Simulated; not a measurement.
# MgBiS3 (built on the sites of a database entry of BaBiO3): a soft mode frozen in, part 2 of 3

Wanted: the energy along a soft mode of MgBiS3 (built on the sites of a database entry of BaBiO3) and the structure at the end.

DFT RPBE, scalar-relativistic, plane waves, PAW.

So far, highest frequency on the path or at a solved wavevector (cm⁻¹): step 2 (response at finite wavevector) 341. Also lowest frequency on the path (cm⁻¹): step 2 -193.

The structure was built from a prototype and need not be the compound's stable phase.

**6. Relaxing from the distorted cell**

Starting from the lowest point found, all atoms and the cell are let go, so that strain and other modes of the same symmetry can join in.

Input file input.yaml:

```yaml
crystal:
  lattice:
    - [5.2242540258, 0.0, 0.0]
    - [0.0, 5.2242540258, 0.0]
    - [0.0, 0.0, 5.2242540258]
  atoms:
    - { symbol: Mg, position: [0.5, 0.5812104593, 0.5812104593] }
    - { symbol: Bi, position: [0.0, 0.0012638695, 0.0012638695] }
    - { symbol: S, position: [0.0, 0.495474624, -0.0326397475] }
    - { symbol: S, position: [0.5, -0.0326397475, -0.0326397475] }
    - { symbol: S, position: [0.0, -0.0326397475, 0.495474624] }
kpoints:
  mp_grid: { grid: [8, 8, 8] }
hamiltonian:
  xc: rpbe
scf:
  occupations: { method: methfessel_paxton, width: 0.2 }
output:
  forces: true
  stress: true
  eigenvalues: true
relax:
  adjacent_minimum: "off"
  f_tol: 0.002
  max_steps: 120
  cell: { stress_tol: 0.03 }
```

Run with:

```sh
$ dft run input.yaml --threads 8 --pin off --max-ram 14336MiB --backend cpu --events-out ev --progress --plain --runs-dir out
```

Numbers of over 12 decimals in the logs are rounded to 6 here.

The program printed:

```text
[...]
Crystal: 5 atoms, lattice volume = 142.585 Å³
Basis set: ecut = 420 eV, 2801 PW (Γ), exchange–correlation on 72×72×72 points (8 copies of the dense FFT grid, shifted against one another)
Bands: 27, of which v1, the nominal top of the filled ones, is band 22 counted from 1 (21 counted from 0)
Symmetry: 4 space group operations
[...]
k-points: 105 of 512 (time reversal used)
[...]
SCF iter   1: F=—  HF=-17055.035755 eV  |F-HF|=—  |Δ(HF+E_count)|=         —  Δρ=2.68e-3  dr2=2.03e-2  ethr=1.77e-3  ⟨swp⟩=6.2  Hψ=13085  notcnv=0
[...]
SCF iter   6: F=-17055.032630 eV  HF=-17055.032630 eV  |F-HF|=5.71e-8  |Δ(HF+E_count)|=   3.80e-7  S|Δr|=    0.00e0  Δρ=7.23e-6  dr2=8.57e-8  ethr=2.33e-10  ⟨swp⟩=10.8  Hψ=15527  notcnv=0
SCF 1 converged in 6 iterations: F = -17055.032630 eV  dr2 = 8.57e-8
[...]
relax step   1: F+E_penalty+E_count = -17055.03262968 eV  Δ(F+E_penalty+E_count) = +0.000e0 eV  max|allowed force component| = 1.110e0 eV/Å  Δτ_max = 0.0000 Å  P = +0.437 GPa  Ω = 142.585 Å³  (6 SCF iters, dr2 threshold 1.00e-7 eV, accepted)
Crystal: 5 atoms, lattice volume = 145.979 Å³
Basis set: ecut = 420 eV, 2873 PW (Γ), exchange–correlation on 72×72×72 points (8 copies of the dense FFT grid, shifted against one another)
[...]
iter 1 solved again at ethr=2.36e-4 eV; its pass at ethr=3.10e-3 eV (dr2=1.02e-1 eV) is discarded
[...]
SCF iter   7: F=-17055.537874 eV  HF=-17055.537874 eV  |F-HF|=3.95e-8  |Δ(HF+E_count)|=   1.62e-6  S|Δr|=    0.00e0  Δρ=4.32e-6  dr2=3.25e-8  ethr=1.16e-9  ⟨swp⟩=7.8  Hψ=13897  notcnv=0
SCF 2 converged in 7 iterations: F = -17055.537874 eV  dr2 = 3.25e-8
relax step   2: F+E_penalty+E_count = -17055.53787425 eV  Δ(F+E_penalty+E_count) = -5.052e-1 eV  max|allowed force component| = 1.088e0 eV/Å  Δτ_max = 0.1946 Å  P = -0.035 GPa  Ω = 145.979 Å³  energy of the carried Pulay correction = -3.268e-4 eV  (7 SCF iters, dr2 threshold 5.00e-7 eV, accepted)
Crystal: 5 atoms, lattice volume = 147.922 Å³
Basis set: ecut = 420 eV, 2885 PW (Γ), exchange–correlation on 72×72×72 points (8 copies of the dense FFT grid, shifted against one another)
[...]
SCF iter   7: F=-17056.043281 eV  HF=-17056.043281 eV  |F-HF|=7.89e-8  |Δ(HF+E_count)|=   2.74e-6  S|Δr|=    0.00e0  Δρ=7.26e-6  dr2=8.31e-8  ethr=1.16e-9  ⟨swp⟩=8.0  Hψ=13851  notcnv=0
SCF 3 converged in 7 iterations: F = -17056.043281 eV  dr2 = 8.31e-8
relax step   3: F+E_penalty+E_count = -17056.04328089 eV  Δ(F+E_penalty+E_count) = -5.054e-1 eV  max|allowed force component| = 7.485e-1 eV/Å  Δτ_max = 0.1945 Å  P = +0.092 GPa  Ω = 147.922 Å³  energy of the carried Pulay correction = -5.104e-4 eV  (7 SCF iters, dr2 threshold 5.00e-7 eV, accepted)
[... from here on, the SCF cycles and remarks between the steps are left out ...]
relax step   4: F+E_penalty+E_count = -17056.46848580 eV  Δ(F+E_penalty+E_count) = -4.252e-1 eV  max|allowed force component| = 4.247e-1 eV/Å  Δτ_max = 0.1956 Å  P = +0.953 GPa  Ω = 148.988 Å³  energy of the carried Pulay correction = -6.102e-4 eV  (7 SCF iters, dr2 threshold 5.00e-7 eV, accepted)
relax step   5: F+E_penalty+E_count = -17056.60262824 eV  Δ(F+E_penalty+E_count) = -1.341e-1 eV  max|allowed force component| = 2.591e-1 eV/Å  Δτ_max = 0.1933 Å  P = -0.128 GPa  Ω = 154.457 Å³  energy of the carried Pulay correction = -1.111e-3 eV  (7 SCF iters, dr2 threshold 5.00e-7 eV, accepted)
relax step   6: F+E_penalty+E_count = -17056.65189720 eV  Δ(F+E_penalty+E_count) = -4.927e-2 eV  max|allowed force component| = 1.369e-1 eV/Å  Δτ_max = 0.0621 Å  P = -0.155 GPa  Ω = 157.064 Å³  energy of the carried Pulay correction = -1.343e-3 eV  (6 SCF iters, dr2 threshold 5.00e-7 eV, accepted)
relax step   7: F+E_penalty+E_count = -17056.77511538 eV  Δ(F+E_penalty+E_count) = -1.232e-1 eV  max|allowed force component| = 3.460e-1 eV/Å  Δτ_max = 0.1357 Å  P = +0.337 GPa  Ω = 158.986 Å³  energy of the carried Pulay correction = -1.511e-3 eV  (6 SCF iters, dr2 threshold 5.00e-7 eV, accepted)
relax step   8: F+E_penalty+E_count = -17056.94019652 eV  Δ(F+E_penalty+E_count) = -1.651e-1 eV  max|allowed force component| = 2.181e-1 eV/Å  Δτ_max = 0.0736 Å  P = +0.504 GPa  Ω = 160.243 Å³  energy of the carried Pulay correction = -1.620e-3 eV  (6 SCF iters, dr2 threshold 5.00e-7 eV, accepted)
relax step   9: F+E_penalty+E_count = -17057.11647182 eV  Δ(F+E_penalty+E_count) = -1.763e-1 eV  max|allowed force component| = 2.145e-1 eV/Å  Δτ_max = 0.0727 Å  P = +0.436 GPa  Ω = 161.200 Å³  energy of the carried Pulay correction = -1.703e-3 eV  (6 SCF iters, dr2 threshold 5.00e-7 eV, accepted)
relax step  10: F+E_penalty+E_count = -17057.18366241 eV  Δ(F+E_penalty+E_count) = -6.719e-2 eV  max|allowed force component| = 7.902e-1 eV/Å  Δτ_max = 0.1878 Å  P = -0.179 GPa  Ω = 162.702 Å³  energy of the carried Pulay correction = -1.831e-3 eV  (7 SCF iters, dr2 threshold 5.00e-7 eV, accepted)
relax step  11: F+E_penalty+E_count = -17057.27442491 eV  Δ(F+E_penalty+E_count) = -9.076e-2 eV  max|allowed force component| = 8.209e-1 eV/Å  Δτ_max = 0.1929 Å  P = +0.055 GPa  Ω = 160.867 Å³  energy of the carried Pulay correction = -1.674e-3 eV  (7 SCF iters, dr2 threshold 5.00e-7 eV, accepted)
relax step  12: F+E_penalty+E_count = -17057.49124200 eV  Δ(F+E_penalty+E_count) = -2.168e-1 eV  max|allowed force component| = 3.016e-1 eV/Å  Δτ_max = 0.2000 Å  P = +0.248 GPa  Ω = 158.535 Å³  energy of the carried Pulay correction = -1.472e-3 eV  (7 SCF iters, dr2 threshold 5.00e-7 eV, accepted)
relax step  13: F+E_penalty+E_count = -17057.34940513 eV  Δ(F+E_penalty+E_count) = +1.418e-1 eV  max|allowed force component| = 7.733e-1 eV/Å  Δτ_max = 0.1956 Å  P = -2.363 GPa  Ω = 158.973 Å³  energy of the carried Pulay correction = -1.510e-3 eV  (7 SCF iters, dr2 threshold 5.00e-7 eV, rejected (line search))
relax step  14: F+E_penalty+E_count = -17057.50729545 eV  Δ(F+E_penalty+E_count) = -1.605e-2 eV  max|allowed force component| = 1.287e-1 eV/Å  Δτ_max = 0.0292 Å  P = +0.302 GPa  Ω = 156.775 Å³  energy of the carried Pulay correction = -1.317e-3 eV  (10 SCF iters, accepted)
relax step  15: F+E_penalty+E_count = -17057.51047702 eV  Δ(F+E_penalty+E_count) = -3.182e-3 eV  max|allowed force component| = 3.842e-2 eV/Å  Δτ_max = 0.0237 Å  P = +0.061 GPa  Ω = 157.533 Å³  energy of the carried Pulay correction = -1.384e-3 eV  (6 SCF iters, dr2 threshold 5.00e-7 eV, accepted)
relax step  16: F+E_penalty+E_count = -17057.51129802 eV  Δ(F+E_penalty+E_count) = -8.210e-4 eV  max|allowed force component| = 9.227e-3 eV/Å  Δτ_max = 0.0127 Å  P = +0.001 GPa  Ω = 157.329 Å³  energy of the carried Pulay correction = -1.366e-3 eV  (6 SCF iters, dr2 threshold 9.23e-8 eV, accepted)
relax step  17: F+E_penalty+E_count = -17057.51131699 eV  Δ(F+E_penalty+E_count) = -1.897e-5 eV  max|allowed force component| = 1.138e-3 eV/Å  Δτ_max = 0.0015 Å  P = -0.001 GPa  Ω = 157.310 Å³  energy of the carried Pulay correction = -1.364e-3 eV  (5 SCF iters, dr2 threshold 5.32e-9 eV, accepted)
relax step  18: F+E_penalty+E_count = -17057.58745351 eV  Δ(F+E_penalty+E_count) = -7.614e-2 eV  max|allowed force component| = 1.632e-3 eV/Å  Δτ_max = 0.0000 Å  P = +0.665 GPa  Ω = 157.310 Å³  stress off target by 1.70e0 GPa  SCF on the basis re-selected at this cell (its energy is not comparable with the rows above)  (10 SCF iters)
relax step  19: F+E_penalty+E_count = -17057.64646755 eV  Δ(F+E_penalty+E_count) = -5.901e-2 eV  max|allowed force component| = 3.522e-2 eV/Å  Δτ_max = 0.0682 Å  P = +0.495 GPa  Ω = 162.481 Å³  energy of the carried Pulay correction = -3.634e-4 eV  (6 SCF iters, dr2 threshold 5.00e-7 eV, accepted)
relax step  20: F+E_penalty+E_count = -17057.69543991 eV  Δ(F+E_penalty+E_count) = -4.897e-2 eV  max|allowed force component| = 4.369e-2 eV/Å  Δτ_max = 0.0641 Å  P = +0.435 GPa  Ω = 167.270 Å³  energy of the carried Pulay correction = -6.858e-4 eV  (6 SCF iters, dr2 threshold 5.00e-7 eV, accepted)
relax step  21: F+E_penalty+E_count = -17057.73219183 eV  Δ(F+E_penalty+E_count) = -3.675e-2 eV  max|allowed force component| = 2.047e-2 eV/Å  Δτ_max = 0.0448 Å  P = +0.218 GPa  Ω = 171.796 Å³  energy of the carried Pulay correction = -9.777e-4 eV  (6 SCF iters, dr2 threshold 5.00e-7 eV, accepted)
relax step  22: F+E_penalty+E_count = -17057.75083991 eV  Δ(F+E_penalty+E_count) = -1.865e-2 eV  max|allowed force component| = 4.177e-2 eV/Å  Δτ_max = 0.0569 Å  P = +0.057 GPa  Ω = 176.284 Å³  energy of the carried Pulay correction = -1.260e-3 eV  (6 SCF iters, dr2 threshold 5.00e-7 eV, accepted)
relax step  23: F+E_penalty+E_count = -17057.75372932 eV  Δ(F+E_penalty+E_count) = -2.889e-3 eV  max|allowed force component| = 5.681e-3 eV/Å  Δτ_max = 0.0135 Å  P = -0.014 GPa  Ω = 177.802 Å³  energy of the carried Pulay correction = -1.350e-3 eV  (5 SCF iters, dr2 threshold 3.18e-7 eV, accepted)
relax step  24: F+E_penalty+E_count = -17057.75377985 eV  Δ(F+E_penalty+E_count) = -5.053e-5 eV  max|allowed force component| = 4.242e-3 eV/Å  Δτ_max = 0.0025 Å  P = +0.011 GPa  Ω = 177.759 Å³  energy of the carried Pulay correction = -1.346e-3 eV  (6 SCF iters, dr2 threshold 7.35e-9 eV, accepted)
relax step  25: F+E_penalty+E_count = -17057.75378016 eV  Δ(F+E_penalty+E_count) = -3.170e-7 eV  max|allowed force component| = 2.478e-3 eV/Å  Δτ_max = 0.0016 Å  P = +0.001 GPa  Ω = 177.887 Å³  energy of the carried Pulay correction = -1.354e-3 eV  (6 SCF iters, dr2 threshold 1.12e-9 eV, accepted)
relax step  26: F+E_penalty+E_count = -17057.75378347 eV  Δ(F+E_penalty+E_count) = -3.310e-6 eV  max|allowed force component| = 2.823e-4 eV/Å  Δτ_max = 0.0006 Å  P = -0.001 GPa  Ω = 177.857 Å³  energy of the carried Pulay correction = -1.353e-3 eV  (5 SCF iters, dr2 threshold 3.84e-10 eV, accepted)
relax step  27: F+E_penalty+E_count = -17057.76405466 eV  Δ(F+E_penalty+E_count) = -1.027e-2 eV  max|allowed force component| = 1.264e-3 eV/Å  Δτ_max = 0.0000 Å  P = +0.098 GPa  Ω = 177.857 Å³  stress off target by 2.66e-1 GPa  SCF on the basis re-selected at this cell (its energy is not comparable with the rows above)  (9 SCF iters)
relax step  28: F+E_penalty+E_count = -17057.76660815 eV  Δ(F+E_penalty+E_count) = -2.553e-3 eV  max|allowed force component| = 6.553e-3 eV/Å  Δτ_max = 0.0185 Å  P = +0.069 GPa  Ω = 179.366 Å³  energy of the carried Pulay correction = -9.696e-5 eV  (6 SCF iters, dr2 threshold 1.77e-7 eV, accepted)
relax step  29: F+E_penalty+E_count = -17057.76705505 eV  Δ(F+E_penalty+E_count) = -4.469e-4 eV  max|allowed force component| = 4.319e-3 eV/Å  Δτ_max = 0.0092 Å  P = +0.004 GPa  Ω = 180.477 Å³  energy of the carried Pulay correction = -1.719e-4 eV  (6 SCF iters, dr2 threshold 4.93e-8 eV, accepted)
relax step  30: F+E_penalty+E_count = -17057.76705981 eV  Δ(F+E_penalty+E_count) = -4.753e-6 eV  max|allowed force component| = 1.796e-3 eV/Å  Δτ_max = 0.0004 Å  P = -0.001 GPa  Ω = 180.529 Å³  energy of the carried Pulay correction = -1.755e-4 eV  (5 SCF iters, dr2 threshold 1.17e-9 eV, accepted)
[...]
SCF iter   7: F=-17057.767227 eV  HF=-17057.767227 eV  |F-HF|=3.64e-12  |Δ(HF+E_count)|=  2.91e-11  S|Δr|=    0.00e0  Δρ=5.27e-8  dr2=5.88e-12  ethr=1.00e-12  ⟨swp⟩=7.9  Hψ=15891  notcnv=0
SCF 31 converged in 7 iterations: F = -17057.767227 eV  dr2 = 5.88e-12
relax step  31: F+E_penalty+E_count = -17057.76722701 eV  Δ(F+E_penalty+E_count) = -1.672e-4 eV  max|allowed force component| = 1.806e-3 eV/Å  Δτ_max = 0.0000 Å  P = -0.002 GPa  Ω = 180.529 Å³  stress off target by 4.35e-3 GPa  SCF on the basis re-selected at this cell (its energy is not comparable with the rows above)  (7 SCF iters)
[...]
SCF converged after 7 iterations
[...]
Free energy (F): -17057.767227 eV
[...]
Internal energy: -17057.764619 eV  (E = F + TS)
E sigma→0 (E₀):  -17057.766575 eV
Entropy (-TS):   -0.002608 eV (-0.522 meV/atom)
Fermi energy:    2.542231 eV
[...]
--- Forces (eV/Å), atoms counted from 1 ---
  atom   1  Mg    -0.00000000    -0.00180576    -0.00180576
  atom   2  Bi     0.00000000     0.00084320     0.00084320
  atom   3  S     -0.00000000    -0.00074002     0.00132000
  atom   4  S      0.00000000     0.00038207     0.00038207
  atom   5  S      0.00000000     0.00132000    -0.00074002
  max |Σ_I F_I| component: 5.23e-7 eV/Å
--- Stress (GPa, compression-positive) ---
       -0.002727       0.000000       0.000000
        0.000000      -0.001492       0.002862
        0.000000       0.002862      -0.001492
  P = ⅓ Tr σ = -0.0019 GPa (-0.019 kbar)
--- Band table (eV; the first three rows and the last of 105) ---
  k-point 0: bands = [... 18 lower, 1.2030, 1.4903, 1.6499, 2.0750, 3.2405, 5.2053, 5.8976, 7.0864, ... 1 higher]
  k-point 1: bands = [... 18 lower, 1.1298, 1.6453, 1.6978, 2.0009, 3.3672, 5.2497, 5.9472, 6.9316, ... 1 higher]
  k-point 2: bands = [... 18 lower, 1.0461, 1.6347, 1.7890, 2.2242, 3.6735, 5.3596, 6.0625, 6.6033, ... 1 higher]
  k-point 104: bands = [... 18 lower, 0.3344, 1.2218, 1.3421, 2.1988, 3.8692, 5.3426, 6.8497, 7.2425, ... 1 higher]
--- Relaxed structure (28 steps of the walk, 27 accepted, 3 SCFs on fresh bases) ---
  F+E_penalty+E_count = -17057.76722701 eV   max|allowed force component| = 1.806e-3 eV/Å   (the final SCF, on the basis selected at the relaxed cell)
  cell:  # Å, volume = 180.5294 Å³
    - [4.074272, 0, 0]
    - [0, 6.757448, 1.163394]
    - [0, 1.163394, 6.757448]
  atoms:
    - { symbol: Mg, position: [0.5, 0.702704, 0.702704] }
    - { symbol: Bi, position: [0, 0.083055, 0.083055] }
    - { symbol: S, position: [0, 0.473542, -0.182438] }
    - { symbol: S, position: [0.5, -0.064193, -0.064193] }
    - { symbol: S, position: [0, -0.182438, 0.473542] }
```

It took 2 min on 8 threads of Intel Xeon Platinum 8488C (Sapphire Rapids), shared host; peak memory 0.96 GiB.

The steps of the relaxation (22 of 31):

| step | energy less that of the first step (eV) | largest force component (eV/Å) | pressure (GPa) | volume (Å³) |
| --- | --- | --- | --- | --- |
| 1 | 0.0000 | 1.1097 | 0.44 | 142.58 |
| 2 | -0.5052 | 1.0884 | -0.03 | 145.98 |
| 4 | -1.4359 | 0.4247 | 0.95 | 148.99 |
| 5 | -1.5700 | 0.2591 | -0.13 | 154.46 |
| 7 | -1.7425 | 0.3460 | 0.34 | 158.99 |
| 8 | -1.9076 | 0.2181 | 0.50 | 160.24 |
| 10 | -2.1510 | 0.7902 | -0.18 | 162.70 |
| 11 | -2.2418 | 0.8209 | 0.05 | 160.87 |
| 12 | -2.4586 | 0.3016 | 0.25 | 158.53 |
| 14 | -2.4747 | 0.1287 | 0.30 | 156.77 |
| 15 | -2.4778 | 0.0384 | 0.06 | 157.53 |
| 17 | -2.4787 | 0.0011 | 0.00 | 157.31 |
| 18* | -2.5548 | 0.0016 | 0.67 | 157.31 |
| 20 | -2.6628 | 0.0437 | 0.44 | 167.27 |
| 21 | -2.6996 | 0.0205 | 0.22 | 171.80 |
| 22 | -2.7182 | 0.0418 | 0.06 | 176.28 |
| 24 | -2.7211 | 0.0042 | 0.01 | 177.76 |
| 25 | -2.7211 | 0.0025 | 0.00 | 177.89 |
| 27* | -2.7314 | 0.0013 | 0.10 | 177.86 |
| 28 | -2.7340 | 0.0066 | 0.07 | 179.37 |
| 30 | -2.7344 | 0.0018 | 0.00 | 180.53 |
| 31* | -2.7346 | 0.0018 | 0.00 | 180.53 |

Relaxation steps marked * repeat the geometry before them on a plane-wave basis chosen anew for their cell, so energy and pressure can jump there. Other such steps can lie between the rows shown. Relaxation step 13 was tried and not accepted.

Forces are held to the 4 operations that the run works with; a distortion that breaks them can't arise in this run.

| cell as run | before | after | change |
| --- | --- | --- | --- |
| a (Å) | 5.224 | 4.074 | -22.0 % |
| b (Å) | 5.224 | 6.857 | +31.3 % |
| c (Å) | 5.224 | 6.857 | +31.3 % |
| α (°) | 90.00 | 70.46 | -21.7 % |
| volume (Å³/atom) | 28.52 | 36.11 | +26.6 % |

The atoms that moved most (Å, as changes of fractional coordinates times the final cell):

| atom | dx | dy | dz | length |
| --- | --- | --- | --- | --- |
| Mg1 | 0.000 | 0.962 | 0.962 | 1.361 |
| S5 | 0.000 | -1.038 | -0.322 | 1.087 |
| S3 | 0.000 | -0.322 | -1.038 | 1.087 |
| Bi2 | 0.000 | 0.648 | 0.648 | 0.916 |
| S4 | 0.000 | -0.250 | -0.250 | 0.353 |

Final coordinates:

```xyz
5
Lattice="4.0743 0.0000 0.0000 0.0000 6.7574 1.1634 0.0000 1.1634 6.7574" Properties=species:S:1:pos:R:3 pbc="T T T"
Mg    2.0371    5.5660    5.5660
Bi    0.0000    0.6579    0.6579
S     0.0000    2.9877   -0.6819
S     2.0371   -0.5085   -0.5085
S     0.0000   -0.6819    2.9877
```

This step gave:

| Quantity | Value |
| --- | --- |
| pressure | -0.001904 GPa |
| volume per atom | 36.11 Å³ |

The distorted start has space group Amm2; the relaxation ends in Amm2.

**7. The new phase in its own primitive cell**

The relaxed structure is symmetrised, reduced to its primitive cell and relaxed tightly, as its phonons need.

Input file input.yaml:

```yaml
crystal:
  lattice:
    - [4.0742715219, 0.0, 0.0]
    - [0.0, 3.955593411, 5.6008805234]
    - [0.0, -3.955593411, 5.6008805234]
  atoms:
    - { symbol: Mg, position: [0.5, 0.7027037355, 0.7027037355] }
    - { symbol: Bi, position: [0.0, 0.0830545875, 0.0830545875] }
    - { symbol: S, position: [0.0, 0.4735419528, 0.8175623654] }
    - { symbol: S, position: [0.5, 0.9358068165, 0.9358068165] }
    - { symbol: S, position: [0.0, 0.8175623654, 0.4735419528] }
kpoints:
  mp_grid: { grid: [10, 6, 6] }
hamiltonian:
  xc: rpbe
scf:
  occupations: { method: methfessel_paxton, width: 0.2 }
output:
  forces: true
  stress: true
  eigenvalues: true
relax:
  adjacent_minimum: "off"
  f_tol: 0.001
  max_steps: 60
  cell: { stress_tol: 0.01 }
```

The program printed:

```text
[...]
Crystal: 5 atoms, lattice volume = 180.529 Å³
Basis set: ecut = 420 eV, 3519 PW (Γ), exchange–correlation on 60×96×96 points (8 copies of the dense FFT grid, shifted against one another)
Bands: 27, of which v1, the nominal top of the filled ones, is band 22 counted from 1 (21 counted from 0)
Symmetry: 4 space group operations
[...]
k-points: 78 of 360 (time reversal used)
[...]
cell:  # Å, volume = 177.7309 Å³
    - [4.061853, 0.0, 0.0]
    - [0.0, 3.975482, 5.503246]
    - [0.0, -3.975482, 5.503246]
  atoms:
    - { symbol: Mg, position: [0.500000, 0.702264, 0.702264] }
    - { symbol: Bi, position: [0, 0.089493, 0.089493] }
    - { symbol: S, position: [0, 0.471619, 0.810254] }
    - { symbol: S, position: [0.500000, 0.939039, 0.939039] }
    - { symbol: S, position: [0, 0.810254, 0.471619] }
[key lines of the parts left out:]
SCF converged after 7 iterations
Free energy (F): -17057.788409 eV
Fermi energy:    2.558521 eV
P = ⅓ Tr σ = 0.0000 GPa (0.000 kbar)
```

Run time: 26 s. Hardware: 8 threads; peak memory 0.84 GiB.

Relaxation path:

| step | energy less that of the first step (eV) | largest force component (eV/Å) | pressure (GPa) | volume (Å³) |
| --- | --- | --- | --- | --- |
| 1 | 0.0000 | 0.0992 | -0.08 | 180.53 |
| 2 | -0.0032 | 0.0944 | -0.09 | 179.33 |
| 3 | -0.0048 | 0.0396 | -0.03 | 178.76 |
| 4 | -0.0058 | 0.0209 | 0.00 | 177.87 |
| 5 | -0.0058 | 0.0064 | 0.01 | 177.79 |
| 6 | -0.0058 | 0.0010 | 0.00 | 177.75 |
| 7 | -0.0058 | 0.0002 | 0.00 | 177.73 |
| 8* | -0.0057 | 0.0002 | 0.00 | 177.73 |

Relaxation steps marked * repeat the geometry before them on a plane-wave basis chosen anew for their cell, so energy and pressure can jump there.

The run keeps the 4 symmetry operations that it works with, so distortions that break them were not tested.

| conventional cell, symmetrised | before | after | change |
| --- | --- | --- | --- |
| a (Å) | 4.074 | 4.062 | -0.3 % |
| b (Å) | 7.911 | 7.951 | +0.5 % |
| c (Å) | 11.202 | 11.006 | -1.7 % |
| volume (Å³/atom) | 36.11 | 35.55 | -1.6 % |

The atoms that moved most (Å, as changes of fractional coordinates times the final cell):

| atom | dx | dy | dz | length |
| --- | --- | --- | --- | --- |
| Bi2 | 0.000 | 0.000 | 0.071 | 0.071 |
| S3 | 0.000 | 0.021 | -0.051 | 0.055 |
| S5 | 0.000 | -0.021 | -0.051 | 0.055 |
| S4 | 0.000 | 0.000 | 0.036 | 0.036 |

Final coordinates:

```xyz
5
Lattice="4.0619 0.0000 0.0000 0.0000 3.9755 5.5032 0.0000 -3.9755 5.5032" Properties=species:S:1:pos:R:3 pbc="T T T"
Mg    2.0309    0.0000    7.7295
Bi    0.0000    0.0000    0.9850
S     0.0000   -1.3462    7.0545
S     2.0309    0.0000   10.3355
S     0.0000    1.3462    7.0545
```

This step gave:

```yaml
pressure: 2.19e-5 GPa
volume_per_atom: 35.55 Å³
```

The largest force component left is 0.24 meV/Å and the pressure is 0.000 GPa, within the tolerances set. The cell now holds 35.55 Å³/atom.

(Continued in part 3 of 3.)

[Logs are printed without paths, hosts, clocks, repeated set-up lines and the standing remarks that a program may print on its own settings, such as how far it seeks lower states.]

[Hosts, paths, dates, database ids (printed as entryN), source tags and the programs' standing remarks are cut or masked in the printed files.]
